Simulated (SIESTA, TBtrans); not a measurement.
# Green-function transport: 9 atomic layers of ZnS(001), S-terminated, between Fe(100) leads (relaxed at zero bias, lead layers held), part 2 of 3

A study of how the conductance of 9 atomic layers of ZnS(001), S-terminated, between Fe(100) leads (relaxed at zero bias, lead layers held) changes with the level of theory. The current runs along the third cell vector; the first and last atoms are layers of the leads.

SIESTA 5.4.2 and TBtrans 5.4.2; PBE, numerical atomic orbitals (DZP), PseudoDojo norm-conserving files converted to PSML; other levels are named step by step (the session's first sound run).

So far. Step 2 (Relaxation with the leads held): The path lists 5 of the run's 6 geometries; the energy of the last one is missing from the table. From the first geometry to the last the energy changes by -0.131 eV. Step 3 (Bulk run of the lead): SIESTA lists orbital radii in bohr. The longest on the lead's atoms, 6.58 bohr, is 3.48 Å, so two such orbitals overlap up to 6.96 Å; the nearest atoms of layers two apart are 10.11 Å apart.

## (4) The junction at zero bias, case PBE, DZP, periodic

This step: PBE, numerical atomic orbitals (DZP), PseudoDojo norm-conserving files converted to PSML; periodic run of the junction (SIESTA 5.4.2).

System of this step: 9 atomic layers of ZnS(001), S-terminated, between Fe(100) leads as built, then relaxed. The cell holds 43 atoms: 34 Fe, 5 S and 4 Zn. Cell: a = 4.002 Å, b = 4.002 Å, c = 35.989 Å, α = 90.0°, β = 90.0°, γ = 90.0°. Regions: left electrode layer, 12 atoms (12 Fe); scattering region, 19 atoms (10 Fe, 5 S and 4 Zn); right electrode layer, 12 atoms (12 Fe). The structure's axis is c.

The junction runs as a periodic cell, and its Hamiltonian is saved for the transmission.

DEV.fdf reads:

```
SystemLabel DEV
NumberOfAtoms 43
NumberOfSpecies 3
%block ChemicalSpeciesLabel
  1 26 Fe
  2 16 S
  3 30 Zn
%endblock ChemicalSpeciesLabel
LatticeConstant 1.0 Ang
%block LatticeVectors
  4.002224 0.000000 0.000000
  0.000000 4.002224 0.000000
  0.000000 0.000000 35.989048
%endblock LatticeVectors
AtomicCoordinatesFormat Ang
%block AtomicCoordinatesAndAtomicSpecies
  0.000000 0.000000 0.707500 1
  2.001112 2.001112 0.707500 1
  2.001112 0.000000 2.122500 1
  0.000000 2.001112 2.122500 1
  0.000000 0.000000 3.537500 1
  2.001112 2.001112 3.537500 1
  2.001112 0.000000 4.952500 1
  0.000000 2.001112 4.952500 1
  0.000000 0.000000 6.367500 1
  2.001112 2.001112 6.367500 1
  2.001112 0.000000 7.782500 1
  0.000000 2.001112 7.782500 1
  -0.000000 -0.000000 9.189078 1
  2.001112 2.001112 9.187918 1
  2.001112 -0.000000 10.606039 1
  -0.000000 2.001112 10.664920 1
  0.000000 -0.000000 11.958782 2
  2.001112 -0.000000 13.400298 3
  2.001112 2.001112 14.674549 2
  0.000000 2.001112 15.979555 3
  0.000000 0.000000 17.285958 2
  2.001112 0.000000 18.591356 3
  2.001112 2.001112 19.898099 2
  -0.000000 2.001112 21.179946 3
  -0.000000 0.000000 22.612943 2
  2.001112 0.000000 23.898511 1
  -0.000000 2.001112 23.978711 1
  -0.000000 0.000000 25.386657 1
  2.001112 2.001112 25.387718 1
  2.001112 -0.000000 26.800288 1
  -0.000000 2.001112 26.801648 1
  0.000000 0.000000 28.206548 1
  2.001112 2.001112 28.206548 1
  2.001112 0.000000 29.621548 1
  0.000000 2.001112 29.621548 1
  0.000000 0.000000 31.036548 1
  2.001112 2.001112 31.036548 1
  2.001112 0.000000 32.451548 1
  0.000000 2.001112 32.451548 1
  0.000000 0.000000 33.866548 1
  2.001112 2.001112 33.866548 1
  2.001112 0.000000 35.281548 1
  0.000000 2.001112 35.281548 1
%endblock AtomicCoordinatesAndAtomicSpecies
%block DM.InitSpin
  1 2.50
  2 2.50
  3 2.50
  4 2.50
  5 2.50
  6 2.50
  7 2.50
  8 2.50
  9 2.50
  10 2.50
  11 2.50
  12 2.50
  13 2.50
  14 2.50
  15 2.50
  16 2.50
  26 2.50
  27 2.50
  28 2.50
  29 2.50
  30 2.50
  31 2.50
  32 2.50
  33 2.50
  34 2.50
  35 2.50
  36 2.50
  37 2.50
  38 2.50
  39 2.50
  40 2.50
  41 2.50
  42 2.50
  43 2.50
%endblock DM.InitSpin
XC.Functional GGA
XC.Authors PBE
PAO.BasisSize DZP
PAO.EnergyShift 0.01 Ry
PAO.SplitNorm 0.15
Mesh.Cutoff 300 Ry
ElectronicTemperature 300 K
Spin polarized
MaxSCFIterations 200
SCF.MustConverge true
SCF.DM.Tolerance 0.0001
SCF.H.Tolerance 0.001 eV
SCF.Mixer.Method Pulay
SCF.Mixer.Weight 0.05
SCF.Mixer.History 10
WriteMullikenPop 1
%block kgrid.MonkhorstPack
  6 0 0 0.0
  0 6 0 0.0
  0 0 2 0.0
%endblock kgrid.MonkhorstPack
%block TS.Elecs
  Left
  Right
%endblock TS.Elecs
%block TS.Elec.Left
  HS ELEC.TSHS
  DM-init bulk
  chemical-potential Left
  semi-inf-direction -A3
  electrode-position 1
  bulk true
  Eta 0.0001 eV
  Out-of-core true
  tbt.Out-of-core false
%endblock TS.Elec.Left
%block TS.Elec.Right
  HS ELEC.TSHS
  DM-init bulk
  chemical-potential Right
  semi-inf-direction +A3
  electrode-position end -1
  bulk true
  Eta 0.0001 eV
  Out-of-core true
  tbt.Out-of-core false
%endblock TS.Elec.Right
%block TS.ChemPots
  Left
  Right
%endblock TS.ChemPots
%block TS.ChemPot.Left
  mu V/2
  contour.eq
    begin
      C-Left
      T-Left
    end
%endblock TS.ChemPot.Left
%block TS.Contour.C-Left
  part circle
  from -150.0 eV + V/2 to -10 kT + V/2
  points 40
  method g-legendre
%endblock TS.Contour.C-Left
%block TS.Contour.T-Left
  part tail
  from prev to inf
  points 10
  method g-fermi
%endblock TS.Contour.T-Left
%block TS.ChemPot.Right
  mu -V/2
  contour.eq
    begin
      C-Right
      T-Right
    end
%endblock TS.ChemPot.Right
%block TS.Contour.C-Right
  part circle
  from -150.0 eV - V/2 to -10 kT - V/2
  points 40
  method g-legendre
%endblock TS.Contour.C-Right
%block TS.Contour.T-Right
  part tail
  from prev to inf
  points 10
  method g-fermi
%endblock TS.Contour.T-Right
TS.Elecs.Neglect.Principal true
TS.Contours.Eq.Pole 2.5 eV
%block TS.Contours.nEq
  neq
%endblock TS.Contours.nEq
%block TS.Contour.nEq.neq
  part line
  from -|V|/2 - 5 kT to |V|/2 + 5 kT
  delta 0.02 eV
  method mid-rule
%endblock TS.Contour.nEq.neq
Diag.ParallelOverK true
SaveElectrostaticPotential true
DM.UseSaveDM true
SolutionMethod diagon
TS.HS.Save true
```

Command:

```console
$ OMP_NUM_THREADS=1 mpirun -n 4 siesta DEV.fdf > periodic.scf0.out
```

Output:

```text
[set-up: chosen lines alone; mixer, timer, moment and ruler lines and repeats of a warning are left out throughout]
                           *  WELCOME TO SIESTA  *
reinit: Reading from file DEV.fdf
reinit: System Label: DEV
Semicore shell(s) with  8 electrons included in the valence for Fe
Semicore shell(s) with  8 electrons included in the valence for Zn
# WARNING: This information might be incomplete!
siesta: System type = bulk
initatomlists: Number of atoms, orbitals, and projectors:     43   787   774
redata: Spin configuration                          = collinear
redata: Mesh Cutoff                                 =   300.0000 Ry
redata: Max. number of SCF Iter                     =      200
Total number of electrons:   654.000000
siesta: k-grid: Number of k-points = 46
Attempting to read DM from file... Failed...
InitMesh: MESH = 48 x 48 x 384 = 884736
InitMesh: Mesh cutoff (required, used) =   300.000   314.647 Ry
[...]
iscf     Eharris(eV)        E_KS(eV)     FreeEng(eV)     dDmax    Ef(eV) dHmax(eV)
   scf:    1   -97944.986004  -126139.355393  -126139.508004  0.689225 -1.224026888.553989
   scf:    2  1933296.265274   496017.746899   496017.714379 46.219536  5.432083**********
   scf:    3  -156357.741875  -120531.635292  -120531.749630 44.905870  0.404405721.157109
   scf:    4  -101524.603316  -125876.516252  -125876.621206  0.908126 -0.722969898.239377
   scf:    5  -139643.975404  -136009.844733  -136009.961127  1.229509 -1.239316462.497571
   scf:    6  -140012.910892  -139094.371207  -139094.466936  1.230937 -1.465193204.397936
   scf:    7  -137394.626912  -139575.171161  -139575.252293  1.448326 -2.007499148.159293
   scf:    8  -139729.601231  -140053.607374  -140053.689414  0.453082 -2.288309 55.110239
   scf:    9  -140024.921549  -140072.072004  -140072.144846  0.207696 -2.465788 56.562337
   scf:   10  -139198.080059  -139908.413090  -139908.499765  0.350457 -2.734632103.370401
   scf:   11  -139328.290939  -140016.462287  -140016.539338  0.335699 -3.676464 82.492119
   scf:   12  -140066.440455  -140042.312156  -140042.398418  0.035683 -3.751702 76.185012
[... 59 further cycles ...]
   scf:   72  -140176.311318  -140176.311309  -140176.415326  0.000103 -3.592587  0.001750
   scf:   73  -140176.311309  -140176.311309  -140176.415326  0.000006 -3.592585  0.001692
   scf:   74  -140176.311310  -140176.311310  -140176.415326  0.000020 -3.592588  0.001758
   scf:   75  -140176.311309  -140176.311309  -140176.415326  0.000055 -3.592585  0.001668
   scf:   76  -140176.311301  -140176.311305  -140176.415326  0.000042 -3.592581  0.001694
   scf:   77  -140176.311308  -140176.311307  -140176.415326  0.000013 -3.592583  0.001438
   scf:   78  -140176.311301  -140176.311304  -140176.415326  0.000029 -3.592614  0.002261
   scf:   79  -140176.311282  -140176.311293  -140176.415327  0.000119 -3.592645  0.001809
   scf:   80  -140176.311272  -140176.311283  -140176.415328  0.000073 -3.592648  0.001355
   scf:   81  -140176.311278  -140176.311280  -140176.415328  0.000032 -3.592655  0.001311
   scf:   82  -140176.311252  -140176.311266  -140176.415328  0.000152 -3.592662  0.000616
   scf:   83  -140176.311256  -140176.311261  -140176.415328  0.000045 -3.592656  0.000754
SCF Convergence by DM+H criterion
max |DM_out - DM_in|         :     0.0000450355
max |H_out - H_in|      (eV) :     0.0007538403
SCF cycle converged after 83 iterations
[...]
siesta: E_KS(eV) =          -140176.3113
[...]
Max    0.270763    constrained
[...]
[... cut ...]
[...]
siesta: Final energy (eV):
siesta:  Band Struct. =  -23215.896683
siesta:       Kinetic =   63965.104906
siesta:       Hartree =  223002.601240
siesta:         Edftu =       0.000000
siesta:       Eso     =       0.000000
siesta:    Ext. field =       0.000000
siesta:         Exch. =  -18286.483769
siesta:         Corr. =   -1058.386189
siesta:     Bulk bias =       0.000000
siesta:   Exch.-corr. =  -19344.869958
siesta:  Ion-electron = -513480.478177
siesta:       Ion-ion =  105681.330728
siesta:       Ekinion =       0.000000
siesta: D3 dispersion =       0.000000
siesta:         Total = -140176.311261
siesta:         Fermi =      -3.592656
[...]
WARNING: BASIS_ENTHALPY and BASIS_HARRIS_ENTHALPY files are deprecated. They will be removed in future releases.
[...]
Job completed
Job completed
```

Run time: 80 min. Hardware: 4 MPI ranks of Intel Xeon Platinum 8259CL at 2.50GHz (Skylake/Cascade Lake), shared host; peak memory 1.8 GiB.

Numbers from this step:

```
free energy  : -140176.4153 eV
Fermi energy : -3.593 eV
orbitals     : 787
```

Mulliken moment by element, in μB:

| element | atoms | mean | spread (r.m.s.) | least | largest |
| --- | --- | --- | --- | --- | --- |
| Fe | 34 | 2.30 | 0.14 | 2.19 | 2.74 |
| S | 5 | 0.02 | 0.02 | 0.00 | 0.05 |
| Zn | 4 | 0.00 | 0.00 | 0.00 | 0.01 |

The atoms farthest from the mean of their element:

| atom | x, y, z (Å) | Mulliken moment (μB) |
| --- | --- | --- |
| Fe26 | 2.00, 0.00, 23.90 | 2.74 |
| Fe16 | 0.00, 2.00, 10.66 | 2.73 |
| Fe15 | 2.00, 0.00, 10.61 | 2.48 |
| Fe27 | 0.00, 2.00, 23.98 | 2.48 |
| Fe29 | 2.00, 2.00, 25.39 | 2.48 |
| Fe14 | 2.00, 2.00, 9.19 | 2.47 |
| Fe28 | 0.00, 0.00, 25.39 | 2.43 |
| Fe13 | 0.00, 0.00, 9.19 | 2.42 |

This run is periodic; the leads' self-energies come in only at the next step.

## (5) T(E) at 0 V, case PBE, DZP, periodic

This step: PBE, numerical atomic orbitals (DZP), PseudoDojo norm-conserving files converted to PSML; Hamiltonian of the periodic cell between leads' self-energies (TBtrans 5.4.2).

With the Hamiltonian fixed, the transmission follows on an energy grid along the real axis; no further self-consistency is needed.

TBT.fdf reads:

```
TS.Voltage 0 eV
TBT.HS DEV.TSHS
%block TBT.k
  12 0 0 0.0
  0 12 0 0.0
  0 0 1 0.0
%endblock TBT.k
%block TBT.Contour.line
  from -1.02 eV to 1.02 eV
  delta 0.04 eV
  method mid-rule
%endblock TBT.Contour.line
TBT.T.Bulk true
TBT.DOS.Gf true
TBT.T.Eig 0
TBT.Elecs.Eta 0.0001 eV
%include DEV.fdf
```

Command:

```console
$ OMP_NUM_THREADS=1 mpirun -n 4 tbtrans TBT.fdf > periodic.tbt0.out
```

Output:

```text
[set-up: chosen lines alone; mixer, timer, moment and ruler lines and repeats of a warning are left out throughout]
                           *  WELCOME TO TBtrans  *
reinit: Reading from file TBT.fdf
reinit: System Label: DEV
tbt: Number of transport k-points = 74
tbt: Electronic temperature (reference)             =  300.0000 K
tbt: No applied bias
tbt:           >> Electrodes <<
tbt: >> Left
tbt:   Chemical shift                               =    0.000000 eV
tbt:   Electronic temperature                       =  300.000000 K
tbt:   Electrode self-energy imaginary Eta          =  0.1000E-03 eV
tbt: >> Right
tbt:   Chemical shift                               =    0.000000 eV
tbt:   Electronic temperature                       =  300.000000 K
tbt:   Electrode self-energy imaginary Eta          =  0.1000E-03 eV
ts:              >> TBtrans contour <<
 Left principal cell is perfect!
 Right principal cell is perfect!
Region (19): [A]-device
  [ 13 -- 31 ]
  [ 1 -- 12 ]
  [ 13 -- 18 ]
  [ 32 -- 43 ]
  [ 25 -- 31 ]
Region (4): [TRI] device region
tbt: [memory] sum of electrode and sparse: 19.260 MB
tbt: Estimated file size of DEV.TBT_UP.nc: 11.384 MB
[...]
Currents (ensure entire Fermi function window):
Left -> Right, V [V] / I [A]:  0.00000     V /  0.00000     A
Left -> Right, V [V] / P [W]:  0.00000     V /  0.00000     W
[...]
tbt: Estimated file size of DEV.TBT_DN.nc: 11.384 MB
[...]
Currents (ensure entire Fermi function window):
Left -> Right, V [V] / I [A]:  0.00000     V /  0.00000     A
Left -> Right, V [V] / P [W]:  0.00000     V /  0.00000     W
```

It took 31 min on 4 MPI ranks; peak memory 0.38 GiB.

This step gave:

| Quantity | Value |
| --- | --- |
| transmission of spin up | 0.03172 |
| transmission of spin down | 0.04519 |
| open channels, spin up | 4.037 |
| open channels, spin down | 1.735 |
| conductance | 0.03249 G₀ |
| conductance per area | 1.57e13 S/m² |

Each spin. The transmission by energy, zero at the Fermi level:

| energy (eV) | up | down |
| --- | --- | --- |
| -1.000 | 0.0116 | 6.0e-4 |
| -0.920 | 0.00521 | 6.9e-4 |
| -0.800 | 0.0106 | 9.7e-4 |
| -0.720 | 0.0115 | 8.7e-4 |
| -0.600 | 0.0134 | 8.1e-4 |
| -0.520 | 0.0150 | 7.3e-4 |
| -0.440 | 0.0167 | 6.8e-4 |
| -0.320 | 0.0198 | 0.00123 |
| -0.240 | 0.0235 | 0.00320 |
| -0.160 | 0.0254 | 0.0316 |
| -0.040 | 0.0306 | 0.0102 |
| 0.000 | 0.0317 | 0.0452 |
| 0.040 | 0.0320 | 0.0497 |
| 0.160 | 0.0399 | 0.0187 |
| 0.240 | 0.0474 | 0.0497 |
| 0.320 | 0.0389 | 0.0699 |
| 0.440 | 0.0507 | 0.0249 |
| 0.520 | 0.0583 | 0.00630 |
| 0.600 | 0.0647 | 0.00346 |
| 0.720 | 0.0692 | 0.00373 |
| 0.800 | 0.0735 | 0.00564 |
| 0.920 | 0.0825 | 0.0296 |
| 1.000 | 0.0918 | 0.0517 |

At the mean Fermi level; k in fractions of b1, b2. Transmission by k, spin up, the first 40 of 74 rows:

| k1 | k2 | weight | t |
| --- | --- | --- | --- |
| -0.4167 | 0 | 0.01389 | 0.002319 |
| -0.3333 | 0 | 0.01389 | 0.00506 |
| -0.25 | 0 | 0.01389 | 0.004245 |
| -0.1667 | 0 | 0.01389 | 0.06986 |
| -0.08333 | 0 | 0.01389 | 0.5621 |
| 0 | 0 | 0.006944 | 0.8292 |
| 0.5 | 0 | 0.006944 | 0.001815 |
| -0.4167 | 0.08333 | 0.01389 | 0.001374 |
| -0.3333 | 0.08333 | 0.01389 | 0.00308 |
| -0.25 | 0.08333 | 0.01389 | 0.002845 |
| -0.1667 | 0.08333 | 0.01389 | 0.001628 |
| -0.08333 | 0.08333 | 0.01389 | 0.2907 |
| 0 | 0.08333 | 0.01389 | 0.5612 |
| 0.08333 | 0.08333 | 0.01389 | 0.2907 |
| 0.1667 | 0.08333 | 0.01389 | 0.001628 |
| 0.25 | 0.08333 | 0.01389 | 0.002845 |
| 0.3333 | 0.08333 | 0.01389 | 0.00308 |
| 0.4167 | 0.08333 | 0.01389 | 0.001374 |
| 0.5 | 0.08333 | 0.01389 | 0.001389 |
| -0.4167 | 0.1667 | 0.01389 | 2.52e-5 |
| -0.3333 | 0.1667 | 0.01389 | 9.28e-5 |
| -0.25 | 0.1667 | 0.01389 | 2.88e-4 |
| -0.1667 | 0.1667 | 0.01389 | 0.00141 |
| -0.08333 | 0.1667 | 0.01389 | 0.001703 |
| 0 | 0.1667 | 0.01389 | 0.02216 |
| 0.08333 | 0.1667 | 0.01389 | 0.001703 |
| 0.1667 | 0.1667 | 0.01389 | 0.00141 |
| 0.25 | 0.1667 | 0.01389 | 2.88e-4 |
| 0.3333 | 0.1667 | 0.01389 | 9.28e-5 |
| 0.4167 | 0.1667 | 0.01389 | 2.52e-5 |
| 0.5 | 0.1667 | 0.01389 | 9.74e-6 |
| -0.4167 | 0.25 | 0.01389 | 4.84e-5 |
| -0.3333 | 0.25 | 0.01389 | 4.76e-5 |
| -0.25 | 0.25 | 0.01389 | 1.18e-4 |
| -0.1667 | 0.25 | 0.01389 | 3.14e-4 |
| -0.08333 | 0.25 | 0.01389 | 0.002895 |
| 0 | 0.25 | 0.01389 | 0.004106 |
| 0.08333 | 0.25 | 0.01389 | 0.002895 |
| 0.1667 | 0.25 | 0.01389 | 3.14e-4 |
| 0.25 | 0.25 | 0.01389 | 1.18e-4 |

Mulliken DOS an atom, spin up over height of the atomic layer and energy from the Fermi level.

Ten even steps from '_' (0.01 states/eV) to '@' (2.58 states/eV), each cell a mean:
```
____________________________
____________________________
____________________________
____________________________
____________________________
____________________________
____________________________
____________________________
__________________________..
..________________________..
..______________________..::
....__________________....::
::..__________________..::--
::..__________________..::--
::..__________________..::--
--..__________________..----
--..__________________::----
--::__________________::----
--::__________________::----
==--__________________--====
==--__________________--==++
%%==__________________==@@@@
```
Columns: height of the atomic layer (Å) from 9.19 to 26.8 (not evenly spaced); rows upwards: energy from the Fermi level (eV) from -1 to 1.

At the mean Fermi level; k in fractions of b1, b2. Transmission by k, spin down, the first 40 of 74 rows:

| k1 | k2 | weight | t |
| --- | --- | --- | --- |
| -0.4167 | 0 | 0.01389 | 7.80e-4 |
| -0.3333 | 0 | 0.01389 | 0.007272 |
| -0.25 | 0 | 0.01389 | 1.45e-4 |
| -0.1667 | 0 | 0.01389 | 0.004982 |
| -0.08333 | 0 | 0.01389 | 0.4402 |
| 0 | 0 | 0.006944 | 5.59e-4 |
| 0.5 | 0 | 0.006944 | 0.002641 |
| -0.4167 | 0.08333 | 0.01389 | 0.001406 |
| -0.3333 | 0.08333 | 0.01389 | 0.01159 |
| -0.25 | 0.08333 | 0.01389 | 0.003761 |
| -0.1667 | 0.08333 | 0.01389 | 1.62e-4 |
| -0.08333 | 0.08333 | 0.01389 | 0.8614 |
| 0 | 0.08333 | 0.01389 | 0.4181 |
| 0.08333 | 0.08333 | 0.01389 | 0.8614 |
| 0.1667 | 0.08333 | 0.01389 | 1.62e-4 |
| 0.25 | 0.08333 | 0.01389 | 0.003761 |
| 0.3333 | 0.08333 | 0.01389 | 0.01159 |
| 0.4167 | 0.08333 | 0.01389 | 0.001406 |
| 0.5 | 0.08333 | 0.01389 | 3.30e-4 |
| -0.4167 | 0.1667 | 0.01389 | 1.64e-4 |
| -0.3333 | 0.1667 | 0.01389 | 1.11e-4 |
| -0.25 | 0.1667 | 0.01389 | 5.12e-5 |
| -0.1667 | 0.1667 | 0.01389 | 2.22e-5 |
| -0.08333 | 0.1667 | 0.01389 | 1.81e-4 |
| 0 | 0.1667 | 0.01389 | 0.00523 |
| 0.08333 | 0.1667 | 0.01389 | 1.81e-4 |
| 0.1667 | 0.1667 | 0.01389 | 2.22e-5 |
| 0.25 | 0.1667 | 0.01389 | 5.12e-5 |
| 0.3333 | 0.1667 | 0.01389 | 1.11e-4 |
| 0.4167 | 0.1667 | 0.01389 | 1.64e-4 |
| 0.5 | 0.1667 | 0.01389 | 1.78e-4 |
| -0.4167 | 0.25 | 0.01389 | 0.00193 |
| -0.3333 | 0.25 | 0.01389 | 1.20e-4 |
| -0.25 | 0.25 | 0.01389 | 5.41e-4 |
| -0.1667 | 0.25 | 0.01389 | 1.29e-5 |
| -0.08333 | 0.25 | 0.01389 | 4.35e-4 |
| 0 | 0.25 | 0.01389 | 9.95e-5 |
| 0.08333 | 0.25 | 0.01389 | 4.35e-4 |
| 0.1667 | 0.25 | 0.01389 | 1.29e-5 |
| 0.25 | 0.25 | 0.01389 | 5.41e-4 |

Mulliken DOS an atom, spin down over height of the atomic layer and energy from the Fermi level.

log10 of the mean of each cell in states/eV. Values, 12 rows by 14 columns:
```
-0.2  0.2 -0.7 -0.9 -1.5 -1.4 -1.8 -1.4 -1.6 -1.3 -1.3 -0.2 -0.3 -0.2
-0.7 -0.4 -1.6 -1.7 -2.1 -2.2 -2.5 -2.2 -2.1 -1.7 -1.6 -0.4 -0.6 -0.5
-0.8 -0.3 -1.4 -1.6 -2.1 -2.3 -2.5 -2.3 -2.1 -1.6 -1.4 -0.3 -0.8 -0.5
-0.7 -0.2 -1.0 -0.9 -1.3 -1.8 -1.7 -1.8 -1.3 -0.9 -1.0 -0.2 -0.7 -0.7
-0.4  0.1 -0.6 -0.7 -1.2 -1.6 -1.5 -1.2 -0.4  0.0 -0.2  0.8  0.1  0.3
-0.3  0.2 -0.6 -0.7 -1.3 -1.7 -1.7 -1.7 -1.4 -0.8 -0.6  0.2 -0.3 -0.5
-0.2  0.2 -0.7 -0.9 -1.4 -1.8 -1.9 -1.8 -1.4 -0.9 -0.7  0.2 -0.2 -0.5
-0.3 -0.1 -0.8 -1.0 -1.5 -1.7 -2.0 -1.7 -1.5 -1.0 -0.8 -0.1 -0.3 -0.3
-0.2 -0.2 -1.0 -1.3 -1.8 -2.5 -2.5 -2.5 -1.8 -1.3 -1.0 -0.2 -0.2 -0.2
-0.2 -0.2 -1.1 -1.4 -1.9 -2.5 -2.4 -2.5 -1.9 -1.4 -1.1 -0.1 -0.1 -0.1
-0.1 -0.1 -1.1 -1.4 -1.8 -2.5 -2.4 -2.5 -1.8 -1.4 -1.1 -0.1  0.0  0.0
 0.0 -0.1 -1.1 -1.5 -1.9 -2.6 -2.4 -2.6 -1.9 -1.5 -1.1 -0.1  0.0  0.1
```
Columns: height of the atomic layer (Å) from 9.19 to 26.8 (not evenly spaced); rows upwards: energy from the Fermi level (eV) from -1 to 1.

Each spin. Table of open channels of the lead by energy, zero at the Fermi level:

| energy (eV) | up | down |
| --- | --- | --- |
| -1.000 | 5.36 | 4.30 |
| -0.920 | 5.60 | 5.11 |
| -0.800 | 5.14 | 5.37 |
| -0.720 | 4.79 | 5.26 |
| -0.600 | 4.65 | 4.98 |
| -0.520 | 4.62 | 4.15 |
| -0.440 | 4.48 | 4.02 |
| -0.320 | 4.40 | 3.27 |
| -0.240 | 4.23 | 2.40 |
| -0.160 | 4.06 | 2.04 |
| -0.040 | 4.15 | 1.73 |
| 0.000 | 4.04 | 1.73 |
| 0.040 | 3.92 | 1.73 |
| 0.160 | 2.96 | 1.68 |
| 0.240 | 2.46 | 1.57 |
| 0.320 | 2.08 | 1.40 |
| 0.440 | 1.98 | 1.79 |
| 0.520 | 2.08 | 1.91 |
| 0.600 | 2.13 | 1.83 |
| 0.720 | 2.19 | 2.19 |
| 0.800 | 2.19 | 2.52 |
| 0.920 | 2.27 | 3.36 |
| 1.000 | 2.27 | 3.75 |

Each spin; device region. Table of density of states by energy, zero at the Fermi level; read off at these points; values in states/eV:

| energy (eV) | up | down |
| --- | --- | --- |
| -1.000 | 22.8 | 9.02 |
| -0.920 | 12.8 | 9.50 |
| -0.880 | 11.3 | 10.3 |
| -0.800 | 10.7 | 9.44 |
| -0.720 | 8.90 | 8.77 |
| -0.640 | 8.29 | 8.24 |
| -0.600 | 8.09 | 7.90 |
| -0.520 | 7.60 | 7.05 |
| -0.440 | 7.59 | 6.51 |
| -0.360 | 6.88 | 6.36 |
| -0.320 | 6.75 | 6.46 |
| -0.240 | 6.40 | 5.63 |
| -0.160 | 5.87 | 8.33 |
| -0.120 | 5.61 | 10.3 |
| -0.040 | 4.88 | 7.53 |
| 0.000 | 4.58 | 13.7 |
| 0.040 | 4.12 | 13.7 |
| 0.120 | 3.24 | 10.7 |
| 0.160 | 2.76 | 5.85 |
| 0.240 | 2.75 | 7.88 |
| 0.320 | 1.91 | 83.6 |
| 0.360 | 1.79 | 5.00 |
| 0.440 | 1.75 | 4.12 |
| 0.520 | 1.77 | 3.47 |
| 0.600 | 1.80 | 3.46 |
| 0.640 | 1.84 | 2.82 |
| 0.720 | 1.78 | 3.15 |
| 0.800 | 1.78 | 3.69 |
| 0.880 | 1.86 | 5.05 |
| 0.920 | 1.88 | 6.02 |
| 1.000 | 1.94 | 15.9 |

The conductance is 0.0325 G0. That is a thermal mean; T at the Fermi level itself gives 0.0385 G0, and T(E) is not smooth near it. By hand: With G0 = 2e²/h = 77.48 µS, G = 0.0325 × 77.48 µS = 2.52 µS, a resistance of 397 kΩ a cell. Per area that is a resistance of 0.0636 Ω µm². The largest transmission for spin up lies at normal incidence, 0.83. The largest transmission for spin down lies at k = (-0.08, 0.08), 0.86.

(Part 2 of 3 ends here.)

[Logs are printed without paths, hosts, clocks, repeated set-up lines and the standing remarks that a program may print on its own settings, such as how far it seeks lower states.]

[Hosts, paths, dates, database ids (printed as entryN), source tags and the programs' standing remarks are cut or masked in the printed files.]

[The hand estimate by Mott's formula is printed only where it lies within 25 % of the full integral.]
